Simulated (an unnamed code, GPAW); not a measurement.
# Ca/Cu(111): work function by functional and basis, part 2 of 3

Wanted: work functions and dipole of Ca/Cu(111).

GPAW 26.7.0 and the unnamed code; unnamed-code plane waves; slab in vacuum with a dipole correction, relaxation (the session's first sound run).

So far, upper work function (eV): step 2 (relaxing the atoms) 2.63.

## 3. Plane waves, PBE

The work function is the vacuum plateau of the electrostatic potential less the Fermi level; a dipole layer lets the two faces have plateaus of their own.

This step: GPAW, PAW setups; slab in vacuum (GPAW 26.7.0).

The input, run.py:

```python
import json
import numpy as np
from ase import Atoms
from gpaw import GPAW, PW

slab = Atoms(
    ['Cu', 'Cu', 'Cu', 'Cu', 'Cu', 'Cu', 'Cu', 'Cu', 'Cu', 'Cu', 'Cu', 'Cu', 'Cu', 'Cu', 'Cu', 'Cu', 'Ca'],
    positions=[
        [-0.00000, -0.00000, 7.00000],
        [1.27633, 0.73689, 9.08423],
        [2.55266, 1.47378, 11.16847],
        [-0.00000, -0.00000, 13.08291],
        [1.27633, 2.21066, 7.00000],
        [2.55266, 2.94755, 9.08423],
        [3.82898, 3.68444, 11.16847],
        [1.27568, 2.21104, 13.37788],
        [2.55266, -0.00000, 7.00000],
        [3.82898, 0.73689, 9.08423],
        [5.10531, 1.47378, 11.16847],
        [2.55266, -0.00075, 13.37788],
        [3.82898, 2.21066, 7.00000],
        [5.10531, 2.94755, 9.08423],
        [6.38164, 3.68444, 11.16847],
        [3.82963, 2.21104, 13.37788],
        [-0.00000, -0.00000, 15.61904]],
    cell=[[5.10531, 0.0, 0.0], [2.55266, 4.42133, 0.0], [0.0, 0.0, 23.4867]],
    pbc=[True, True, False])

slab.calc = GPAW(mode=PW(400), xc='PBE', kpts={'size': (7, 7, 1), 'gamma': True},
                 occupations={'name': 'fermi-dirac', 'width': 0.1}, nbands='160%',
                 convergence={'density': 1e-05}, maxiter=200,
                 poissonsolver={'dipolelayer': 'xy'},
                 symmetry={'tolerance': 1e-3}, txt='slab.txt')
result = {}
energy = slab.get_potential_energy()
fermi = slab.calc.get_fermi_level()
v = slab.calc.get_electrostatic_potential().mean((0, 1)) - fermi
n = slab.calc.get_pseudo_density().mean((0, 1))
L = slab.cell[2, 2]
z = np.arange(len(v)) * L / len(v)
low, high = slab.positions[:, 2].min(), slab.positions[:, 2].max()
below, above = np.interp([low - 4.8, high + 4.8], z, v)
slopes = [np.interp(x, z, np.gradient(v, z)) for x in (low - 4.8, high + 4.8)]
eps = np.array([[slab.calc.get_eigenvalues(k, s) for k in range(len(slab.calc.get_ibz_k_points()))]
                for s in range(slab.calc.get_number_of_spins())]) - fermi
top, bottom = eps[eps < 0].max(), eps[eps > 0].min()
dipole = slab.get_dipole_moment()[2]
print(f'energy {energy:.4f} eV, Fermi level {fermi:.4f} eV, dipole {dipole:.5f} e A')
print(f'potential 4.8 A off the faces, from the Fermi level: lower {below:.4f} eV, upper {above:.4f} eV')
print(f'slope of the potential there: lower {slopes[0]:.5f}, upper {slopes[1]:.5f} eV/A')
print(f'nearest levels on the mesh: {top:.4f} and {bottom:.4f} eV')
print('magnetic moment', round(slab.get_magnetic_moment(), 3))
result.update(energy=energy, fermi=fermi, dipole=dipole, below=below, above=above, slopes=slopes, edges=[top, bottom],
              z=z.tolist(), v=v.tolist(), n=n.tolist(), positions=slab.positions.tolist(),
              forces=slab.get_forces(apply_constraint=False).tolist(), moments=slab.get_magnetic_moments().tolist())
json.dump(result, open('result.json', 'w'))
```

Run with:

```console
OMP_NUM_THREADS=1 OPENBLAS_NUM_THREADS=1 python run.py
```

Log:

```text
energy -55.6711 eV, Fermi level 1.1940 eV, dipole 0.26667 e A
potential 4.8 A off the faces, from the Fermi level: lower 4.7680 eV, upper 2.6249 eV
slope of the potential there: lower -0.00085, upper 0.01115 eV/A
nearest levels on the mesh: -0.0805 and 0.0542 eV
magnetic moment 0.0
```

This step gave:

| Quantity | Value |
| --- | --- |
| dipole along the normal | 0.2667 e·Å |
| levels nearest the Fermi level on the mesh | -0.08054, 0.05420 eV from the Fermi level |
| upper work function | 2.625 eV |
| lower work function | 4.768 eV |

Electrostatic potential energy of an electron (without an applied field's), less the Fermi level, planar mean against z:

```tsv
z (Å)	electrostatic potential energy of an electron (without an applied field's), less the Fermi level, planar mean (eV)
0.0	3.70
0.5	4.77
1.0	4.77
1.5	4.77
2.0	4.77
2.5	4.77
3.0	4.77
3.5	4.76
4.0	4.75
4.5	4.70
5.0	4.51
5.5	3.85
6.0	1.48
6.5	-7.08
7.0	-18.9
7.5	-7.20
8.0	-0.140
8.5	-5.18
9.0	-18.6
9.5	-9.79
10.0	-0.456
10.5	-3.34
11.0	-17.0
11.5	-12.4
12.0	-1.12
12.5	-1.61
13.0	-12.8
13.5	-15.8
14.0	-3.13
14.5	1.10
15.0	-0.708
15.5	-5.59
16.0	-3.80
16.5	-0.300
17.0	1.16
17.5	1.90
18.0	2.29
18.5	2.47
19.0	2.56
19.5	2.60
20.0	2.62
20.5	2.63
21.0	2.63
21.5	2.63
22.0	2.63
22.5	2.63
23.0	2.63
```

The pseudo valence density, planar mean oscillates, so the rows of the table below give means over windows of 2.1 Å about each position, cut where the curve ends. Its maxima inside the range that stand out by 2 % of the span (Å: e/Å³): 6.9: 2.32, 9.0: 2.36, 11.1: 2.38, 13.4: 2.09, 15.5: 0.401. Its minima: 8.0: 0.246, 10.1: 0.246, 12.2: 0.235, 14.7: 0.101.

Pseudo valence density, planar mean against z; means over each step:

z (Å), pseudo valence density, planar mean (e/Å³) and a bar:
```
     3.15       0.00 
     5.25       0.05 ##
     7.35       0.93 ##############################
     9.45       0.93 ##############################
    11.55       0.93 ##############################
    13.65       0.88 ############################
    15.75       0.20 ######
    17.85       0.01 
    19.95       0.00 
    22.05       0.00
```

Force by atom:

```tsv
atom	x (eV/Å)	y (eV/Å)	z (eV/Å)	size
Cu1	0.000	0.000	-0.047	0.047
Cu2	0.004	0.002	0.016	0.017
Cu3	0.000	0.000	0.329	0.329
Cu4	0.000	0.000	0.041	0.041
Cu5	0.003	-0.002	-0.057	0.057
Cu6	0.000	-0.005	0.016	0.017
Cu7	0.289	-0.167	-0.126	0.356
Cu8	0.001	-0.001	0.037	0.037
Cu9	0.000	0.003	-0.057	0.057
Cu10	-0.004	0.002	0.016	0.017
Cu11	0.000	0.333	-0.126	0.356
Cu12	0.000	0.001	0.037	0.037
Cu13	-0.003	-0.002	-0.057	0.057
Cu14	0.000	0.000	0.023	0.023
Cu15	-0.289	-0.167	-0.126	0.356
Cu16	-0.001	-0.001	0.037	0.037
Ca17	0.000	0.000	0.050	0.050
```

The potential is flat to 0.01 eV/Å where it is read, so the vacuum is wide enough. The geometry is the other program's minimum; here the largest force on a free atom is 0.050 eV/Å.

## 4. Self-consistent run: xc = "vdW-DF2"

The same geometry under vdW-DF2, to see how far the functional moves the levels against the vacuum (the van der Waals functionals take revPBE setups).

Edit run.py of step 3 so:

```diff
@@ -28,3 +28,3 @@
 
-slab.calc = GPAW(mode=PW(400), xc='PBE', kpts={'size': (7, 7, 1), 'gamma': True},
+slab.calc = GPAW(mode=PW(400), xc='vdW-DF2', kpts={'size': (7, 7, 1), 'gamma': True},
                  occupations={'name': 'fermi-dirac', 'width': 0.1}, nbands='160%',
```

Log:

```text
energy -986.4152 eV, Fermi level 1.0734 eV, dipole 0.26667 e A
potential 4.8 A off the faces, from the Fermi level: lower 5.0910 eV, upper 2.9439 eV
slope of the potential there: lower -0.00194, upper 0.01595 eV/A
nearest levels on the mesh: -0.1067 and 0.0489 eV
magnetic moment 0.0
```

This step gave:

- levels nearest the Fermi level on the mesh: -0.1067, 0.04887 eV from the Fermi level
- upper work function: 2.944 eV
- lower work function: 5.091 eV

The electrostatic potential energy of an electron (without an applied field's), less the Fermi level, planar mean oscillates, so the rows of the table below give means over windows of 2.2 Å about each position, cut where the curve ends. Its maxima inside the range that stand out by 2 % of the span (Å: eV): 0.5: 5.09, 8.1: -0.416, 10.2: -0.401, 12.3: -0.305, 14.6: 1.03. Its minima: 7.0: -18.9, 9.1: -19.1, 11.2: -19.0, 13.3: -17.9, 15.6: -6.07.

Electrostatic potential energy of an electron (without an applied field's), less the Fermi level, planar mean against z; means over each step:

```tsv
z (Å)	electrostatic potential energy of an electron (without an applied field's), less the Fermi level, planar mean (eV)
1.10	5.00
3.30	5.07
5.50	2.22
7.70	-8.43
9.90	-8.67
12.10	-8.33
14.30	-4.94
16.50	-1.17
18.70	2.75
20.90	2.95
23.10	3.03
```

The pseudo valence density, planar mean oscillates, so the rows of the table below give means over windows of 2.1 Å about each position, cut where the curve ends. Its maxima inside the range that stand out by 2 % of the span (Å: e/Å³): 6.9: 2.33, 9.0: 2.37, 11.1: 2.39, 13.4: 2.09, 15.5: 0.400. Its minima: 8.0: 0.238, 10.1: 0.237, 12.2: 0.227, 14.7: 0.0990.

Table of pseudo valence density, planar mean by z; means over each step:

```tsv
z (Å)	pseudo valence density, planar mean (e/Å³)
1.05	4.4e-6
3.15	3.1e-4
5.25	0.0524
7.35	0.925
9.45	0.931
11.55	0.928
13.65	0.884
15.75	0.196
17.85	0.00691
19.95	4.0e-4
22.05	1.7e-5
```

Force by atom:

```tsv
atom	x (eV/Å)	y (eV/Å)	z (eV/Å)	size
Cu1	0.000	0.000	-0.629	0.629
Cu2	0.005	0.003	0.031	0.032
Cu3	0.000	0.000	0.394	0.394
Cu4	0.000	0.000	0.431	0.431
Cu5	0.005	-0.003	-0.646	0.646
Cu6	0.000	-0.006	0.031	0.032
Cu7	0.346	-0.200	-0.112	0.415
Cu8	0.006	-0.003	0.522	0.522
Cu9	0.000	0.006	-0.646	0.646
Cu10	-0.005	0.003	0.031	0.032
Cu11	0.000	0.399	-0.112	0.415
Cu12	0.000	0.007	0.522	0.522
Cu13	-0.005	-0.003	-0.646	0.646
Cu14	0.000	0.000	0.048	0.048
Cu15	-0.346	-0.200	-0.112	0.415
Cu16	-0.006	-0.003	0.522	0.522
Ca17	0.000	0.000	0.386	0.386
```

The upper face's work function is 2.944 eV, against 2.625 eV in the first plane-wave PBE run at this geometry.

## 5. Self-consistent run: xc = "revPBE"

The same geometry under revPBE, to see how far the functional moves the levels against the vacuum.

Edit run.py of step 4 so:

```diff
@@ -28,3 +28,3 @@
 
-slab.calc = GPAW(mode=PW(400), xc='vdW-DF2', kpts={'size': (7, 7, 1), 'gamma': True},
+slab.calc = GPAW(mode=PW(400), xc='revPBE', kpts={'size': (7, 7, 1), 'gamma': True},
                  occupations={'name': 'fermi-dirac', 'width': 0.1}, nbands='160%',
```

Log:

```text
energy -49.4050 eV, Fermi level 1.2982 eV, dipole 0.25490 e A
potential 4.8 A off the faces, from the Fermi level: lower 4.6158 eV, upper 2.5666 eV
slope of the potential there: lower -0.00095, upper 0.01184 eV/A
nearest levels on the mesh: -0.0818 and 0.0464 eV
magnetic moment 0.0
```

This step gave:

```yaml
dipole_along_the_normal: 0.2549 e·Å
levels_nearest_the_fermi_level_on_the_mesh: -0.08183, 0.04643 eV from the Fermi level
upper_work_function: 2.567 eV
lower_work_function: 4.616 eV
```

The upper face's work function is 2.567 eV, against 2.625 eV in the first plane-wave PBE run at this geometry.

## 6. OptPBE vdW: xc = "optPBE-vdW"

The same geometry under optPBE-vdW, to see how far the functional moves the levels against the vacuum (the van der Waals functionals take revPBE setups).

Edit run.py of step 5 so:

```diff
@@ -28,3 +28,3 @@
 
-slab.calc = GPAW(mode=PW(400), xc='revPBE', kpts={'size': (7, 7, 1), 'gamma': True},
+slab.calc = GPAW(mode=PW(400), xc='optPBE-vdW', kpts={'size': (7, 7, 1), 'gamma': True},
                  occupations={'name': 'fermi-dirac', 'width': 0.1}, nbands='160%',
```

Log:

```text
energy -232.7425 eV, Fermi level 1.1254 eV, dipole 0.26609 e A
potential 4.8 A off the faces, from the Fermi level: lower 4.9184 eV, upper 2.7766 eV
slope of the potential there: lower -0.00133, upper 0.01603 eV/A
nearest levels on the mesh: -0.0949 and 0.0607 eV
magnetic moment 0.0
```

This step gave:

```yaml
dipole_along_the_normal: 0.2661 e·Å
levels_nearest_the_fermi_level_on_the_mesh: -0.09490, 0.06070 eV from the Fermi level
upper_work_function: 2.777 eV
lower_work_function: 4.918 eV
```

The electrostatic potential energy of an electron (without an applied field's), less the Fermi level, planar mean by z:

```tsv
z (Å)	electrostatic potential energy of an electron (without an applied field's), less the Fermi level, planar mean (eV)
0.0	3.85
0.5	4.92
1.0	4.92
1.5	4.92
2.0	4.92
2.5	4.92
3.0	4.92
3.5	4.91
4.0	4.89
4.5	4.82
5.0	4.61
5.5	3.90
6.0	1.48
6.5	-7.06
7.0	-18.8
7.5	-7.24
8.0	-0.278
8.5	-5.24
9.0	-18.5
9.5	-9.79
10.0	-0.579
10.5	-3.42
11.0	-17.0
11.5	-12.4
12.0	-1.23
12.5	-1.71
13.0	-12.8
13.5	-15.7
14.0	-3.15
14.5	1.05
15.0	-0.733
15.5	-5.58
16.0	-3.76
16.5	-0.225
17.0	1.26
17.5	2.01
18.0	2.41
18.5	2.60
19.0	2.70
19.5	2.75
20.0	2.77
20.5	2.78
21.0	2.78
21.5	2.78
22.0	2.79
22.5	2.79
23.0	2.79
```

The upper face's work function is 2.777 eV, against 2.625 eV in the first plane-wave PBE run at this geometry.

## 7. Real-space grid: mode = "fd"

A real-space grid is a second complete basis, so it checks the plane-wave result.

Edit run.py of step 6 so:

```diff
@@ -3,3 +3,3 @@
 from ase import Atoms
-from gpaw import GPAW, PW
+from gpaw import GPAW
 
@@ -28,3 +28,3 @@
 
-slab.calc = GPAW(mode=PW(400), xc='optPBE-vdW', kpts={'size': (7, 7, 1), 'gamma': True},
+slab.calc = GPAW(mode='fd', h=0.18, xc='PBE', kpts={'size': (7, 7, 1), 'gamma': True},
                  occupations={'name': 'fermi-dirac', 'width': 0.1}, nbands='160%',
```

Log:

```text
energy -59.9187 eV, Fermi level -3.6929 eV, dipole 0.26641 e A
potential 4.8 A off the faces, from the Fermi level: lower 4.7592 eV, upper 2.6210 eV
slope of the potential there: lower -0.00054, upper 0.01028 eV/A
nearest levels on the mesh: -0.0801 and 0.0569 eV
magnetic moment 0.0
```

This step gave:

```
dipole along the normal                    : 0.2664 e·Å
levels nearest the Fermi level on the mesh : -0.08005, 0.05688 eV from the Fermi level
upper work function                        : 2.621 eV
lower work function                        : 4.759 eV
```

The upper face's work function is 2.621 eV, against 2.625 eV in the first plane-wave PBE run at this geometry.

## 8. The ladder

The series side by side:

```tsv
no.	run	upper work function (eV)	lower work function (eV)
1	pw	2.625	4.768
2	vdW DF2	2.944	5.091
3	revPBE	2.567	4.616
4	optPBE vdW	2.777	4.918
5	fd	2.621	4.759
```

(Part 2 of 3 ends here.)

[Logs are printed without paths, hosts, clocks, repeated set-up lines and the standing remarks that a program may print on its own settings, such as how far it seeks lower states.]

[Hosts, paths, dates, database ids (printed as entryN), source tags and the programs' standing remarks are cut or masked in the printed files.]
